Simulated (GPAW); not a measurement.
# Co K-edge XANES of AlCo (Pm-3m)

Aim: the dependence of the Co K near-edge features of AlCo (Pm-3m) on volume.

Method: X-ray absorption from dipole matrix elements to empty bands, plane-wave PAW LDA, in GPAW 26.7.0.

### 1. Set-up

Symmetry: Pm-3m, No. 221, cubic system. Conventional cell: a = 2.819 Å, b = 2.819 Å, c = 2.819 Å, α = 90.00°, β = 90.00°, γ = 90.00°. Nearest to Co lie 8 Al at 2.44 Å. Nearest to Al lie 8 Co at 2.44 Å. Farther neighbours are not listed.

Coordinates:

```cif
data_structure
_symmetry_space_group_name_H-M 'Pm-3m'
_symmetry_Int_Tables_number 221
_cell_length_a 2.8194
_cell_length_b 2.8194
_cell_length_c 2.8194
_cell_angle_alpha 90.000
_cell_angle_beta 90.000
_cell_angle_gamma 90.000
_cell_volume 22.41
loop_
_atom_site_label
_atom_site_type_symbol
_atom_site_symmetry_multiplicity
_atom_site_Wyckoff_symbol
_atom_site_fract_x
_atom_site_fract_y
_atom_site_fract_z
_atom_site_occupancy
Co1 Co 1 b 0.50000 0.50000 0.50000 1
Al1 Al 1 a 0.00000 0.00000 0.00000 1
```

### 2. The field without a hole

A plain self-consistent run shows whether there is a gap and which moments survive; both decide the set-up of the core-hole run.

scf.py

```python
import numpy as np
from ase import Atoms
from ase.parallel import parprint, paropen
from gpaw import GPAW, PW, FermiDirac, Mixer, MixerDif, setup_paths
from gpaw.test import gen
setup_paths.insert(0, '.')
gen('Co', name='nch1s', xcname='LDA', corehole=(1, 0, 0), write_xml=True)
from gpaw.mpi import world
world.barrier()

atoms = Atoms('CoAl',
    cell=[[2.81940321, 0, 0],
     [0, 2.81940321, 0],
     [0, 0, 2.81940321]],
    scaled_positions=[[0.5, 0.5, 0.5],
     [0, 0, 0]],
    magmoms=[3.0, 0.0],
    pbc=True)
atoms.calc = calc = GPAW(legacy_gpaw=True, mode=PW(430, force_complex_dtype=True), xc='LDA', setups={0: 'nch1s'},
    kpts={'size': (9, 9, 9), 'gamma': True}, occupations=FermiDirac(0.05),
    charge=0, mixer=MixerDif(0.05, 8, 50), maxiter=150,
    convergence={'density': 0.0001, 'eigenstates': 1e-6}, txt='scf.txt')
energy = atoms.get_potential_energy() + calc.get_reference_energy()
ef = calc.get_fermi_level()
out = dict(energy=energy, fermi=ef, forces=atoms.get_forces().tolist(), magmoms=atoms.get_magnetic_moments().tolist())
parprint(f'all-electron energy {energy:.4f} eV, Fermi level {ef:.4f} eV')
ev = np.array([[calc.get_eigenvalues(k, s) for k in range(len(calc.get_ibz_k_points()))] for s in range(calc.get_number_of_spins())])
out['homo'], out['lumo'], out['counts'] = ev[ev < ef].max(), ev[ev > ef].min(), sorted(set((ev < ef).sum((0, 2)).tolist()))
out['filled'] = (ev[:, 0] < ef).sum(1).tolist()
import json
with paropen('out.json', 'w') as f:
    json.dump(out, f)
```

The run is started by

```console
$ OMP_NUM_THREADS=1 mpirun -n 4 gpaw python scf.py
```

Numbers of over 12 decimals in the logs are rounded to 6 here.

Output:

```text
Input parameters:
  convergence: {density: 0.0001,
                eigenstates: 1e-06}
  kpts: {gamma: True,
         size: (9, 9, 9)}
  maxiter: 150
  mixer: {backend: pulay,
          beta: 0.05,
          method: difference,
          nmaxold: 8,
          weight: 50}
  mode: {ecut: 430.0,
         force_complex_dtype: True,
         name: pw}
  occupations: {fixmagmom: False,
                name: fermi-dirac,
                width: 0.05}
  setups: {0: nch1s}

Initialize ...

[... PAW data sets ...]

Reference energy: -44416.688015  # eV

Spin-polarized calculation.
Initial magnetic moment: 3.000000

[... convergence settings ...]
Symmetries present (total): 48
  [... symmetry matrices ...]

729 k-points: 9 x 9 x 9 Monkhorst-Pack grid
35 k-points in the irreducible part of the Brillouin zone
       k-points in crystal coordinates                weights
   0:     0.00000000    0.00000000    0.00000000          1/729
   1:     0.11111111    0.00000000    0.00000000          6/729
   2:     0.11111111    0.11111111    0.00000000         12/729
   3:     0.11111111    0.11111111    0.11111111          8/729
   4:     0.22222222    0.00000000    0.00000000          6/729
   5:     0.22222222    0.11111111    0.00000000         24/729
   6:     0.22222222    0.11111111    0.11111111         24/729
   7:     0.22222222    0.22222222    0.00000000         12/729
   8:     0.22222222    0.22222222    0.11111111         24/729
   9:     0.22222222    0.22222222    0.22222222          8/729
          ...
  34:     0.44444444    0.44444444    0.44444444          8/729

Wave functions: Plane wave expansion
  Cutoff energy: 430.000 eV
  Number of coefficients (min, max): 445, 462
  Pulay-stress correction: 0.000000 eV/Ang^3 (de/decut=0.000000)
  Using FFTW library
  Wavefunction extrapolation:
    Improved wavefunction reuse through dual PAW basis

Occupation numbers: Fermi-Dirac:
  width: 0.0500  # eV

Eigensolver
   Davidson(niter=2)

Densities:
  Coarse grid: 14*14*14 grid
  Fine grid: 28*28*28 grid
  Total Charge: 0.000000

Density mixing:
  Method: difference
  Backend: pulay
  Linear mixing parameter: 0.05
  old densities: 8
  Width of damping distribution: 1.1
  Damping of long wavelength oscillations: 50

[... Hamiltonian set-up ...]
Number of atoms: 2
Number of atomic orbitals: 13
Number of bands in calculation: 13
Number of valence electrons: 12
Bands to converge: occupied

... initialized

Initializing position-dependent things.

Density initialized from atomic densities
Creating initial wave functions:
  13 bands from LCAO basis set

Positions:
   0 Co     1.409702    1.409702    1.409702    ( 0.0000,  0.0000,  3.0000)
   1 Al     0.000000    0.000000    0.000000    ( 0.0000,  0.0000,  0.0000)

Unit cell:
           periodic     x           y           z      points  spacing
  1. axis:    yes    2.819403    0.000000    0.000000    14     0.2014
  2. axis:    yes    0.000000    2.819403    0.000000    14     0.2014
  3. axis:    yes    0.000000    0.000000    2.819403    14     0.2014

  Lengths:   2.819403   2.819403   2.819403
  Angles:   90.000000  90.000000  90.000000

Effective grid spacing dv^(1/3) = 0.2014

iter:   1   -13.710645                   +3.0095
iter:   2   -14.446992   -0.64  -1.34    +1.6322
iter:   3   -14.784180   -1.03  -1.31    +0.3221
iter:   4   -14.749737   -1.82  -1.34    +0.2333
iter:   5   -14.855684   -1.55  -1.36    +0.0256
iter:   6   -14.719744   -1.73  -1.55    +0.0023
iter:   7   -14.723297   -3.19  -2.05    -0.0003
iter:   8   -14.716942   -3.28  -2.21    -0.0008
iter:   9   -14.717028   -4.19  -3.15    -0.0005
iter:  10   -14.716882c  -4.76  -3.08    -0.0003
iter:  11   -14.716878c  -6.74c -3.66    -0.0000
iter:  12   -14.716878c  -7.63c -4.89c   +0.0000

Converged after 12 iterations.

Dipole moment: (-0.000000, -0.000000, -0.000000) |e|*Ang

Total magnetic moment: (0.000000, 0.000000, 0.000027)
Local magnetic moments:
   0 Co ( 0.000000,  0.000000,  0.000030)
   1 Al ( 0.000000,  0.000000, -0.000000)

Energy contributions relative to reference atoms: (reference = -44416.688015)

Kinetic:        +19.911676
Potential:      -14.457116
External:        +0.000000
XC:             -20.395515
Entropy (-ST):   -0.004350
Local:           +0.226252
SIC:             +0.000000
--------------------------
Free energy:    -14.719053
Extrapolated:   -14.716878

Spin contamination: 0.000006 electrons
Showing only first 2 kpts
                      Up                     Down
 Kpt  Band  Eigenvalues  Occupancy  Eigenvalues  Occupancy
  0     4      9.42615    1.00000      9.42618    1.00000
  0     5      9.42615    1.00000      9.42618    1.00000
  0     6     16.34224    0.00000     16.34223    0.00000
  0     7     16.34224    0.00000     16.34223    0.00000

  1     4      9.29670    1.00000      9.29673    1.00000
  1     5      9.44072    1.00000      9.44075    1.00000
  1     6     14.56129    0.00000     14.56130    0.00000
  1     7     16.67334    0.00000     16.67334    0.00000

Fermi level: 10.23167

No gap
No difference between direct/indirect transitions

Forces in eV/Ang:
  0 Co    0.00000    0.00000    0.00000
  1 Al    0.00000    0.00000    0.00000
Scalar-relativistic atomic LDA calculation for Co (Cobalt, Z=27)
Core hole in 1s state (1s occupation: 2.0)
600 radial gridpoints.
|------------------------------------------------|
|------------------------------------------------|
[... the atom generator's iteration count ...]

Energy contributions:
-------------------------
Kinetic:    +1407.487514
XC:           -56.894172
Potential:  -2741.124007
-------------------------
Total:      -1390.530665

state      eigenvalue         ekin         rmax
-----------------------------------------------
1s^2.0 :  -278.329246   360.404936        0.037
2s^2.0 :   -32.958468    66.437405        0.214
2p^6.0 :   -28.277481    64.905163        0.172
3s^2.0 :    -3.742611    14.568668        0.669
3p^6.0 :    -2.407833    12.764863        0.678
3d^7.0 :    -0.310948     8.018762        0.664
4s^2.0 :    -0.208457     1.257002        2.302
4p^0.0 :    -0.050964     0.555593        3.214
-----------------------------------------------
(units: Bohr and Hartree)

Generating PAW setup
Kinetic energy of the core from tauc = 1359.856883
Cutoffs:
rc(s)=1.900
rc(p)=2.000
rc(d)=1.900
rc(vbar)=1.710
rc(comp)=1.900
rc(nct)=2.000

Kinetic energy of the core states: 1348.842173
Charge: 0.0
Core electrons: 18.0
Valence electrons: 9.0
Pseudo-core charge: 1.122927
Shape function alpha=2.770
Pseudo-electron charge 5.474171
state    eigenvalue         norm
--------------------------------
4s(2) :    -0.208457     0.996153
*s    :     0.791543
4p(0) :    -0.050964     0.994237
*p    :     0.949036
3d(7) :    -0.310948     0.336991
*d    :     0.689052
--------------------------------

Diagonalizing with gridspacing h=0.050

state   all-electron     PAW
-------------------------------
4s:      -0.208457    -0.208580
4p:      -0.050964    -0.050994
3d:      -0.310948    -0.311607
*f:                    0.071191
-------------------------------
all-electron energy -44431.4049 eV, Fermi level 10.2317 eV
```

It took 6.3 s on 4 MPI ranks of Intel Xeon Platinum 8488C (Sapphire Rapids), shared host; peak memory 0.17 GiB; 24 s of CPU time.

The mesh shows no gap, so the system is treated as a metal and the core electron is put at the Fermi level (neutral cell).

### 3. Supercell without a hole, the energy reference

The photon energy needs a difference of total energies, so the cell and mesh of the coming hole run are first run without a hole.

scf.py, as its differences from that of step 2:

```diff
@@ -10,12 +10,26 @@
 
-atoms = Atoms('CoAl',
-    cell=[[2.81940321, 0, 0],
-     [0, 2.81940321, 0],
-     [0, 0, 2.81940321]],
-    scaled_positions=[[0.5, 0.5, 0.5],
-     [0, 0, 0]],
-    magmoms=[3.0, 0.0],
+atoms = Atoms('Co8Al8',
+    cell=[[5.63880642, 0, 0],
+     [0, 5.63880642, 0],
+     [0, 0, 5.63880642]],
+    scaled_positions=[[0.25, 0.25, 0.25],
+     [0.25, 0.25, 0.75],
+     [0.25, 0.75, 0.25],
+     [0.75, 0.25, 0.25],
+     [0.25, 0.75, 0.75],
+     [0.75, 0.25, 0.75],
+     [0.75, 0.75, 0.25],
+     [0.75, 0.75, 0.75],
+     [0, 0, 0],
+     [0, 0, 0.5],
+     [0, 0.5, 0],
+     [0.5, 0, 0],
+     [0, 0.5, 0.5],
+     [0.5, 0, 0.5],
+     [0.5, 0.5, 0],
+     [0.5, 0.5, 0.5]],
+    magmoms=[3.0, 3.0, 3.0, 3.0, 3.0, 3.0, 3.0, 3.0, 0.0, 0.0, 0.0, 0.0, 0.0, 0.0, 0.0, 0.0],
     pbc=True)
 atoms.calc = calc = GPAW(legacy_gpaw=True, mode=PW(430, force_complex_dtype=True), xc='LDA', setups={0: 'nch1s'},
-    kpts={'size': (9, 9, 9), 'gamma': True}, occupations=FermiDirac(0.05),
+    kpts={'size': (4, 4, 4), 'gamma': True}, occupations=FermiDirac(0.1),
     charge=0, mixer=MixerDif(0.05, 8, 50), maxiter=150,
```

Output:

```text
Input parameters:
  convergence: {density: 0.0001,
                eigenstates: 1e-06}
  kpts: {gamma: True,
         size: (4, 4, 4)}
  maxiter: 150
  mixer: {backend: pulay,
          beta: 0.05,
          method: difference,
          nmaxold: 8,
          weight: 50}
  mode: {ecut: 430.0,
         force_complex_dtype: True,
         name: pw}
  occupations: {fixmagmom: False,
                name: fermi-dirac,
[...]
*s    :     0.791543
4p(0) :    -0.050964     0.994237
*p    :     0.949036
3d(7) :    -0.310948     0.336991
*d    :     0.689052
--------------------------------

Diagonalizing with gridspacing h=0.050

state   all-electron     PAW
-------------------------------
4s:      -0.208457    -0.208580
4p:      -0.050964    -0.050994
3d:      -0.310948    -0.311607
*f:                    0.071191
-------------------------------
all-electron energy -355451.1705 eV, Fermi level 10.2172 eV
[key lines of the parts left out:]
Converged after 17 iterations.
Dipole moment: (-0.000000, -0.000000, -0.000000) |e|*Ang
Free energy:   -117.801539
Fermi level: 10.21718
```

Elapsed: 62 s, on 4 MPI ranks; peak memory 0.39 GiB; 4.1 min of CPU time.

Reference energy: -355451.171 eV with the cores included.

(Part 1 of 4 ends here.)

[Banner, clock and machine lines of the logs are left out without a mark of their own.]

[Logs are printed without paths, hosts, clocks, repeated set-up lines and the standing remarks that a program may print on its own settings, such as how far it seeks lower states.]

[Hosts, paths, dates, database ids (printed as entryN), source tags and the programs' standing remarks are cut or masked in the printed files.]

[Lists of maxima count a maximum above −3 eV only where it reaches 4 % of the highest in the window and stands out from its surroundings by 2 % of it (1.5 % where it reaches 55 %); shoulders and weaker maxima are passed over, and of the rest the first, up to two pre-edge ones and the few strongest are named.]
